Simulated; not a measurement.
## Pb on Ru(0001), ontop start, 2x2 cell: work function, bands and core levels

Wanted: core-level shifts and unfolded surface bands for Pb on Ru(0001), ontop start, 2x2 cell.

Method: DFT, PBE, plane-wave PAW, scalar-relativistic; PAW set soft_1, in the first sound run; inputs show where later runs differ.

This is a report of a sequence of runs, with most program output left out.

### Step 1. The structure

The cell holds 4 atoms: 4 Ru. Its edges and angles: a = 2.720 Å, b = 2.720 Å, c = 21.420 Å, α = 90.0°, β = 90.0°, γ = 60.0°. It derives from Ru. Vacuum lies along c.

### Step 2. The clean face

The clean face is the reference for what the added atoms change.

input.yaml

```yaml
crystal:
  lattice:
    - [2.72, 0.0, 0.0]
    - [1.36, 2.3555890983, 0.0]
    - [0.0, 0.0, 21.42]
  atoms:
    - { symbol: Ru, position: [0.0, 0.0, 0.649859944] }
    - { symbol: Ru, position: [0.666666667, 0.666666667, 0.549953315] }
    - { symbol: Ru, position: [0.0, 0.0, 0.450046685] }
    - { symbol: Ru, position: [0.666666667, 0.666666667, 0.350140056] }
kpoints:
  mp_grid: { grid: [18, 18, 1] }
scf:
  occupations: { method: fermi_dirac, width: 0.05 }
  n_extra_bands: 12
hamiltonian:
  xc: pbe
  pseudopotentials: { kind: paw, paw: { folder: soft_1 } }
output:
  forces: true
  write_potential: true
  volumetric_format: []
  dos:
    projected: true
    de: 0.05
    e_range: [-30, 12]
    method: { smearing: { sigma: 0.1, scheme: gaussian } }
efield:
  axis: 3
  dipole_correction: true
relax:
  f_tol: 0.03
  max_steps: 50
  constraints: [{ sites: [2, 3] }]
```

Started as:

```bash
$ dft run input.yaml --threads 8 --pin off --max-ram 40960MiB --backend cuda --events-out ev --progress --plain --runs-dir out
```

Elapsed: 3.8 s, on 1 × NVIDIA GB200 with 8 threads of Arm Neoverse V2, shared host; peak memory 1.2 GiB; 10 s of CPU time.

The steps of the relaxation:

```csv
step,energy less that of the first step (eV),largest force component (eV/Å)
1,0.0000,0.5829
2,-0.0115,0.4065
3,-0.0197,0.0171
4,-0.0197,0.0172
```

The run keeps the 6 symmetry operations that it works with, so distortions that break them were not tested.

The atoms that moved most (Å):

```csv
atom,dx,dy,dz,length
Ru1,0.000,0.000,-0.062,0.062
```

The relaxed structure:

```cif
data_structure
_symmetry_space_group_name_H-M 'P 1'
_symmetry_Int_Tables_number 1
_cell_length_a 2.7200
_cell_length_b 2.7200
_cell_length_c 21.4200
_cell_angle_alpha 90.000
_cell_angle_beta 90.000
_cell_angle_gamma 60.000
_cell_volume 137.24
loop_
_atom_site_label
_atom_site_type_symbol
_atom_site_fract_x
_atom_site_fract_y
_atom_site_fract_z
_atom_site_occupancy
Ru1 Ru 0.00000 0.00000 0.64696 1
Ru2 Ru 0.66667 0.66667 0.55017 1
Ru3 Ru 0.00000 0.00000 0.45005 1
Ru4 Ru 0.66667 0.66667 0.35014 1
```

Numbers from this step:

```
free energy                                    : -23512.8137 eV
energy at zero smearing                        : -23512.7936 eV
smearing term TS                               : 0.04026 eV
Fermi energy                                   : 6.248 eV
symmetry operations                            : 6
zero of energy                                 : Fermi level
share of occupied states in no projected shell : 0.0131 of the occupied states in the window
DOS at the Fermi level                         : 4.880 states/eV/cell
work function, upper face                      : 5.035 eV
work function, lower face                      : 5.077 eV
```

The planar mean, electrostatic potential oscillates, so the rows of the table below give means over windows of 1 Å about each position, cut where the curve ends. Its maxima inside the range that stand out by 2 % of the span (Å: eV): 8.6: -1.85, 10.7: -1.90, 12.8: -2.53. Its minima: 7.4: -26.9, 9.7: -27.4, 11.8: -27.4, 13.8: -27.1.

From the Fermi level. The planar mean, electrostatic potential by z; means over each step:

z (Å), planar mean, electrostatic potential (eV) and a bar from the least value:
```
        0        5.1 ##############################
        1        5.1 ##############################
        2        5.1 ##############################
        3        5.1 ##############################
        4        5.1 ##############################
        5        4.9 ##############################
        6        3.2 ############################
        7      -14.6 ########
        8      -15.0 ########
        9      -11.8 ###########
       10      -18.6 ####
       11       -8.8 ##############
       12      -21.5 
       13       -7.9 ###############
       14      -21.8 
       15        0.0 ########################
       16        4.7 ##############################
       17        5.0 ##############################
       18        5.0 ##############################
       19        5.0 ##############################
       20        5.0 ##############################
       21        5.0 ##############################
```

Recipe: projected DOS times atomic cross section and asymmetry factor (linear light, 30° from the polarisation), occupied states only, Fermi edge at 20 K, a Lorentzian width of 0.05 eV growing by 0 eV per eV of binding energy, and a resolution of 0.15 eV. Each atom is damped by exp[−depth/(λ cos θ)], θ = 45° from the normal, λ from the universal curve. Curves are cut 10 eV under the photon energy, above any shell that the free atom's threshold puts out of reach, or at the lower edge of the window: 9.2 eV at 21.2 eV, 9.2 eV at 60 eV, 9.2 eV at 100 eV, 9.2 eV at 1486.7 eV and 9.2 eV at 5414.7 eV. Matrix elements of the solid and inelastic losses aren't modelled, nor non-dipole terms, which matter above 3 keV.

Share of each shell in the spectrum's area (%), by photon energy:

```csv
shell,21.2 eV,60 eV,100 eV,1486.7 eV,5414.7 eV
Ru 5s,0.1,0.5,13.5,2.4,14.0
Ru 4d,99.8,99.5,86.2,97.4,85.5
```

At the Fermi level the DOS is 4.88 states/eV a cell, and on the broadened curves Ru 4d holds 92 % of the total there.

### Step 3. Relaxation

System of this step: Ru16Pb. The cell holds 17 atoms: 1 Pb and 16 Ru. Cell: a = 5.440 Å, b = 5.440 Å, c = 24.070 Å, α = 90.0°, β = 90.0°, γ = 60.0°. It derives from Ru. How the cell was made: adsorbate; added: Pb; site: ontop; coverage 0.25 monolayer; cell: 2x2; on one face. Regions: ad, 1 atom (1 Pb); L1, 4 atoms (4 Ru); L2, 4 atoms (4 Ru); L3, 4 atoms (4 Ru); rest, 4 atoms (4 Ru). Vacuum lies along c.

The cut or typed positions aren't at rest, and spectra shift with geometry, so the relaxation comes first. 8 atoms are held to stand for the bulk. A dipole correction cancels the field between unlike faces.

input.yaml

```yaml
crystal:
  lattice:
    - [5.44, 0.0, 0.0]
    - [2.72, 4.7111781966, 0.0]
    - [0.0, 0.0, 24.07]
  atoms:
    - { symbol: Pb, position: [0.002056649, 0.0, 0.688408808] }
    - { symbol: Ru, position: [0.0, 0.0, 0.578313253] }
    - { symbol: Ru, position: [0.5, 0.0, 0.578313253] }
    - { symbol: Ru, position: [0.0, 0.5, 0.578313253] }
    - { symbol: Ru, position: [0.5, 0.5, 0.578313253] }
    - { symbol: Ru, position: [0.833333333, 0.333333333, 0.489405899] }
    - { symbol: Ru, position: [0.333333333, 0.333333333, 0.489405899] }
    - { symbol: Ru, position: [0.833333333, 0.833333333, 0.489405899] }
    - { symbol: Ru, position: [0.333333333, 0.833333333, 0.489405899] }
    - { symbol: Ru, position: [0.0, 0.0, 0.400498546] }
    - { symbol: Ru, position: [0.5, 0.0, 0.400498546] }
    - { symbol: Ru, position: [0.0, 0.5, 0.400498546] }
    - { symbol: Ru, position: [0.5, 0.5, 0.400498546] }
    - { symbol: Ru, position: [0.833333333, 0.333333333, 0.311591192] }
    - { symbol: Ru, position: [0.333333333, 0.333333333, 0.311591192] }
    - { symbol: Ru, position: [0.833333333, 0.833333333, 0.311591192] }
    - { symbol: Ru, position: [0.333333333, 0.833333333, 0.311591192] }
kpoints:
  mp_grid: { grid: [6, 6, 1] }
scf:
  occupations: { method: fermi_dirac, width: 0.05 }
  n_extra_bands: 14
hamiltonian:
  xc: pbe
  pseudopotentials: { kind: paw, paw: { folder: soft_1 } }
output:
  forces: true
  write_potential: true
  volumetric_format: []
efield:
  axis: 3
  dipole_correction: true
relax:
  f_tol: 0.03
  max_steps: 45
  constraints: [{ sites: [9, 10, 11, 12, 13, 14, 15, 16] }]
```

Wall time 16 s (1 × NVIDIA GB200 with 8 threads); peak memory 1.5 GiB; 57 s of CPU time.

The steps of the relaxation:

```csv
step,energy less that of the first step (eV),largest force component (eV/Å)
1,0.0000,0.6747
2,-0.0995,0.1965
3,-0.1067,0.0309
4,-0.1076,0.0342
5,-0.1153,0.1026
6,-0.1486,0.2144
7,-0.2088,0.2970
8,-0.2787,0.3377
9,-0.3486,0.3332
10,-0.4196,0.2048
11,-0.4472,0.1173
12,-0.4663,0.0526
13,-0.4771,0.0264
14,-0.4765,0.0726
15,-0.4784,0.0574
16,-0.4787,0.0031
```

Relaxation step 14 was tried and not accepted.

The atoms that moved most (Å):

```csv
atom,dx,dy,dz,length
Pb1,1.348,0.783,-0.339,1.595
Ru2,-0.022,-0.013,-0.048,0.054
Ru3,0.022,-0.013,-0.048,0.054
Ru4,0.000,0.024,-0.048,0.053
Ru8,0.000,0.000,-0.048,0.048
Ru5,0.000,0.000,-0.046,0.046
Ru6,0.004,-0.003,0.003,0.006
Ru7,-0.004,-0.003,0.003,0.006
```

This step gave:

```
free energy               : -105961.1231 eV
energy at zero smearing   : -105961.0399 eV
smearing term TS          : 0.1663 eV
Fermi energy              : 5.996 eV
symmetry operations       : 1
work function, upper face : 4.154 eV
work function, lower face : 5.135 eV
```

The relaxation ends 28 meV an atom lower, with a largest force component of 0.0031 eV/Å on the free atoms. For the work function, upper face, step 2 gave 5.03 eV; this run, with 17 atoms, gives 4.15 eV (-18 %).

### Step 4. Bands by layer

This is the main run. States are solved along the surface zone's path and weighed by where they lie along the normal, since photoemission sees the top layers. The cell holds 4 small cells, so the bands are unfolded.

input.yaml

```yaml
crystal:
  lattice:
    - [5.44, 0.0, 0.0]
    - [2.72, 4.7111781966, 0.0]
    - [0.0, 0.0, 24.07]
  atoms:
    - { symbol: Pb, position: [0.1667554939, 0.1661852377, 0.6743351829] }
    - { symbol: Ru, position: [-0.0026293435, -0.002723626, 0.5763191906] }
    - { symbol: Ru, position: [0.5053107714, -0.0026977322, 0.5763276771] }
    - { symbol: Ru, position: [-0.0025675408, 0.5051557625, 0.5763365348] }
    - { symbol: Ru, position: [0.500049826, 0.4999818664, 0.5764043994] }
    - { symbol: Ru, position: [0.8344195116, 0.3327386185, 0.4895219179] }
    - { symbol: Ru, position: [0.332827055, 0.3327553178, 0.4895212809] }
    - { symbol: Ru, position: [0.8333395517, 0.833299776, 0.4874311217] }
    - { symbol: Ru, position: [0.3328424787, 0.8342818931, 0.4895281458] }
    - { symbol: Ru, position: [0.0, 0.0, 0.400498546] }
    - { symbol: Ru, position: [0.5, 0.0, 0.400498546] }
    - { symbol: Ru, position: [0.0, 0.5, 0.400498546] }
    - { symbol: Ru, position: [0.5, 0.5, 0.400498546] }
    - { symbol: Ru, position: [0.833333333, 0.333333333, 0.311591192] }
    - { symbol: Ru, position: [0.333333333, 0.333333333, 0.311591192] }
    - { symbol: Ru, position: [0.833333333, 0.833333333, 0.311591192] }
    - { symbol: Ru, position: [0.333333333, 0.833333333, 0.311591192] }
kpoints:
  mp_grid: { grid: [12, 12, 1] }
scf:
  occupations: { method: fermi_dirac, width: 0.05 }
  n_extra_bands: 17
hamiltonian:
  xc: pbe
  pseudopotentials: { kind: paw, paw: { folder: soft_1 } }
output:
  forces: true
  write_potential: true
  volumetric_format: []
  dos:
    projected:
      site_lists:
        adsorbate: [0]
        layer_1: [1, 2, 3, 4]
        layer_2: [5, 6, 7, 8]
        layer_3: [9, 10, 11, 12]
        other_layers: [13, 14, 15, 16]
    de: 0.05
    e_range: [-30, 12]
    method: { smearing: { sigma: 0.15, scheme: gaussian } }
  eigenstates:
    kpoints:
      - [0.33333333, -0.33333333, 0.0]
      - [0.25, -0.375, 0.0]
      - [0.16666667, -0.41666667, 0.0]
      - [0.08333333, -0.45833333, 0.0]
      - [0.0, 0.5, 0.0]
      - [-0.08333333, 0.45833333, 0.0]
      # [... 29 more points ...]
      - [0.25, 0.5, 0.0]
      - [0.29166667, -0.41666667, 0.0]
    e_range: [-8.0, 4.0]
    unfold:
      supercell_matrix: [[2, 0, 0], [0, 2, 0], [0, 0, 1]]
      layers:
        axis: 3
        edges: [0.145409, 0.366639, 0.443996, 0.54193, 0.625368, 0.840516]
efield:
  axis: 3
  dipole_correction: true
```

Elapsed: 9.4 s, on 1 × NVIDIA GB200 with 8 threads; peak memory 4.6 GiB.

This step gave:

```yaml
free_energy: -105961.1222 eV
energy_at_zero_smearing: -105961.0440 eV
smearing_term_ts: 0.1564 eV
fermi_energy: 5.995 eV
share_of_occupied_states_in_no_projected_shell: 0.0121 of the occupied states in the window
dos_at_the_fermi_level: 19.46 states/eV/cell
work_function_upper_face: 4.166 eV
work_function_lower_face: 5.101 eV
```

A(k,E), total over k along the path and E. Zero: Fermi level.

Ten even steps from '_' (0.07 eV⁻¹) to '@' (6.45 eV⁻¹), each cell a mean:
```
====--::::--++--------==**++----------++##++------====++++==
====--::..::--==------======----::::--**++--::::::--::--====
....::--::::--------==++++++++----==++++==----------::......
....::::--============--::--==----++++==--::::::::----::::..
::::::::::----++++++==========++++++==--::::......::--::::::
----::....::--==++**++------==++**++==------======--====----
::--==========++++##**++++++**####****====++==------------::
******##**====++####%%@@@@@@%%##%%##**++==::....::::----++**
##++====++**++==++%%@@@@@@@@%%%%**++****==--::::::::----++##
++++======++****++++##@@@@@@%%**++==--::::--------------++++
::--==============++++--::--==++==--::............::--++--::
====--============--....__....::======--::::::..::::----====
****++==------++--..____________..--====--::::::::::--++++**
++++++++++++++--::..____________::------============++==++**
----======++====::::..________::::::----------------::------
::::----==----::----::::....::------==--::::::::::::==--::::
..........__......::------------::..::--====------++==::....
______________......::::::::::..........::====++==::..______
________________....__........__....________......__________
__________________....______....____________________________
____________________..........______________________________
________________________....________________________________
```
Columns: k along the path (Å⁻¹) from 0 to 3.64; rows upwards: E (eV) from -7.7 to 0.981.

A(k,E), top over k along the path and E. Zero: Fermi level.

Values in eV⁻¹, 12 rows by 16 columns, each cell a mean:
```
0.091 0.072 0.060 0.066 0.075 0.091 0.124 0.115 0.083 0.086 0.088 0.123 0.136 0.127 0.101 0.093
0.074 0.126 0.133 0.091 0.107 0.145 0.212 0.184 0.132 0.120 0.131 0.142 0.153 0.123 0.092 0.071
0.067 0.075 0.138 0.198 0.173 0.170 0.095 0.132 0.154 0.136 0.132 0.119 0.075 0.094 0.076 0.066
0.040 0.048 0.062 0.082 0.126 0.122 0.121 0.117 0.140 0.116 0.130 0.106 0.087 0.078 0.077 0.044
0.096 0.096 0.091 0.075 0.083 0.066 0.061 0.064 0.082 0.140 0.111 0.054 0.034 0.036 0.056 0.091
0.048 0.043 0.064 0.104 0.073 0.040 0.028 0.031 0.043 0.054 0.039 0.024 0.019 0.026 0.038 0.047
0.023 0.024 0.029 0.034 0.037 0.021 0.014 0.015 0.029 0.036 0.030 0.018 0.015 0.016 0.023 0.024
0.013 0.016 0.019 0.020 0.021 0.031 0.031 0.032 0.028 0.024 0.024 0.024 0.022 0.022 0.016 0.012
0.005 0.008 0.009 0.009 0.015 0.026 0.032 0.030 0.022 0.016 0.020 0.018 0.015 0.014 0.011 0.005
0.002 0.003 0.004 0.003 0.006 0.015 0.030 0.024 0.009 0.006 0.008 0.014 0.017 0.012 0.004 0.002
0.001 0.001 0.002 0.002 0.004 0.011 0.011 0.011 0.009 0.003 0.006 0.007 0.006 0.005 0.003 0.001
0.001 0.001 0.001 0.001 0.001 0.009 0.028 0.021 0.004 0.001 0.002 0.008 0.011 0.007 0.001 0.001
```
Columns: k along the path (Å⁻¹) from 0 to 3.64; rows upwards: E (eV) from -7.7 to 0.981.

A(k,E), middle over k along the path and E. Zero: Fermi level.

Values in eV⁻¹, 12 rows by 16 columns, each cell a mean:
```
0.62 0.45 0.38 0.58 0.45 0.50 0.68 0.61 0.45 0.40 0.73 0.69 0.46 0.60 0.64 0.65
0.27 0.40 0.39 0.44 0.42 0.50 0.55 0.56 0.48 0.57 0.79 0.44 0.40 0.39 0.31 0.26
0.49 0.36 0.41 0.58 0.67 0.61 0.67 0.65 0.56 0.73 0.48 0.31 0.34 0.41 0.45 0.49
0.34 0.55 0.58 0.75 0.98 0.80 0.64 0.69 0.94 0.90 0.64 0.75 0.63 0.57 0.48 0.34
0.44 0.45 0.66 0.67 1.06 1.56 1.58 1.56 1.45 1.05 1.03 0.57 0.42 0.43 0.42 0.43
0.52 0.69 0.64 0.68 0.80 1.33 1.53 1.51 1.09 0.62 0.35 0.39 0.46 0.57 0.70 0.53
1.25 0.90 0.70 0.74 0.89 0.37 0.19 0.22 0.59 0.86 0.59 0.38 0.34 0.43 0.76 1.22
1.25 1.19 1.25 1.21 0.50 0.15 0.09 0.10 0.23 0.48 0.56 0.59 0.58 0.61 0.81 1.25
0.62 0.81 0.92 0.77 0.67 0.37 0.20 0.25 0.52 0.77 0.82 0.48 0.34 0.58 1.00 0.64
0.12 0.14 0.13 0.23 0.39 0.50 0.55 0.56 0.40 0.49 0.63 1.03 1.16 0.94 0.28 0.13
0.04 0.05 0.05 0.05 0.23 0.34 0.26 0.26 0.38 0.12 0.09 0.14 0.18 0.11 0.06 0.04
0.02 0.02 0.02 0.03 0.04 0.21 0.37 0.33 0.10 0.04 0.03 0.04 0.05 0.04 0.03 0.02
```
Columns: k along the path (Å⁻¹) from 0 to 3.64; rows upwards: E (eV) from -7.7 to 0.981.

A(k,E), bottom over k along the path and E. Zero: Fermi level.

Values in eV⁻¹, 12 rows by 16 columns, each cell a mean:
```
0.95 0.61 0.40 0.80 0.61 0.69 1.10 0.88 0.66 0.65 1.17 0.73 0.51 0.71 0.83 0.98
0.29 0.46 0.70 0.81 0.86 0.93 1.09 1.10 0.77 1.10 0.98 0.71 0.67 0.79 0.46 0.29
0.47 0.48 0.51 0.74 1.31 1.10 0.71 0.84 1.19 0.96 0.73 0.43 0.45 0.56 0.84 0.48
0.91 1.16 0.86 0.70 0.98 1.40 1.23 1.31 1.54 1.33 0.90 0.77 0.64 0.59 0.80 0.94
1.71 1.19 1.32 1.08 1.15 1.36 1.72 1.58 1.15 0.95 0.81 0.49 0.40 0.50 0.79 1.62
0.62 0.83 0.89 1.19 0.88 0.68 0.52 0.58 0.71 0.58 0.29 0.29 0.33 0.44 0.79 0.65
0.69 0.67 0.67 0.73 0.54 0.18 0.11 0.12 0.29 0.66 0.72 0.52 0.47 0.53 0.66 0.69
0.62 0.61 0.63 0.53 0.50 0.20 0.09 0.11 0.35 0.57 0.72 0.84 0.81 0.92 0.70 0.62
0.22 0.29 0.33 0.34 0.44 0.64 0.44 0.54 0.61 0.43 0.44 0.51 0.53 0.41 0.36 0.23
0.06 0.06 0.06 0.10 0.17 0.30 0.58 0.48 0.20 0.18 0.19 0.32 0.38 0.28 0.10 0.06
0.03 0.03 0.03 0.03 0.10 0.15 0.13 0.13 0.16 0.05 0.04 0.05 0.06 0.05 0.03 0.03
0.02 0.02 0.02 0.02 0.03 0.10 0.17 0.15 0.05 0.02 0.02 0.02 0.02 0.02 0.02 0.02
```
Columns: k along the path (Å⁻¹) from 0 to 3.64; rows upwards: E (eV) from -7.7 to 0.981.

Peaks of A(k,E) at the labelled points: for each region the eleven nearest the zero at most, each over 6 % of that point's highest, less those above the energy where the solved bands run out; weight and spread sum the levels within three half widths or 0.3 eV, so near peaks share levels. Peaks of the spectral function, the first 40 of 89 rows:

```csv
point,weight on,E (eV),A (1/eV),weight near the peak,rms spread of levels (eV)
K,total,-5.2,2.031,1.01,0.038
K,total,-4.44,4.285,3.993,0.264
K,total,-3.8,5.415,4.006,0.18
K,total,-2.6,4.512,5.931,0.259
K,total,-2.24,5.195,5.873,0.254
K,total,-1.1,2.336,2.135,0.258
K,total,-0.64,2.196,2.144,0.252
K,total,0.66,3.93,3.901,0.265
K,top,-3.84,0.029,0.021,0.261
K,top,-2.28,0.144,0.12,0.258
K,top,-0.96,0.073,0.073,0.296
K,top,-0.54,0.067,0.074,0.258
K,top,0.4,0.142,0.117,0.191
K,middle,-5.2,0.844,0.44,0.04
K,middle,-4.46,1.623,1.09,0.132
K,middle,-3.84,2.084,1.621,0.217
K,middle,-2.62,0.913,0.593,0.164
K,middle,-1.12,0.726,0.627,0.247
K,middle,-0.64,0.504,0.627,0.244
K,middle,0.72,0.718,0.735,0.273
K,bottom,-5.18,0.278,0.12,0.018
K,bottom,-4.22,0.832,1.078,0.299
K,bottom,-3.78,0.95,0.763,0.21
K,bottom,-2.58,1.287,2.504,0.245
K,bottom,-2.02,3.171,2.495,0.243
K,bottom,-1.12,0.442,0.401,0.23
K,bottom,-0.64,0.586,0.405,0.231
K,bottom,0.64,1.534,1.173,0.196
Γ,total,-7.34,1.647,0.956,0
Γ,total,-6.18,2.06,1.978,0.218
Γ,total,-5.74,2.425,2.95,0.303
Γ,total,-5.5,2.302,1.998,0.168
Γ,total,-2.62,7.723,7.988,0.273
Γ,total,-2,7.045,6.945,0.291
Γ,total,-0.84,3.894,2.048,0.069
Γ,total,0.18,4.83,3.095,0.179
Γ,top,-7.34,0.052,0.031,0
Γ,top,-5.74,0.045,0.039,0.24
Γ,top,-4.96,0.036,0.048,0.386
Γ,top,-4.52,0.043,0.036,0.225
```

[end of part 1 of 3]

[Logs are printed without paths, hosts, clocks, repeated set-up lines and the standing remarks that a program may print on its own settings, such as how far it seeks lower states.]

[Hosts, paths, dates, database ids (printed as entryN), source tags and the programs' standing remarks are cut or masked in the printed files.]

[Maps of the electrostatic potential energy from the program leave out the sawtooth potential of an applied field or a dipole correction, so their vacuum need not be flat; work functions include it.]
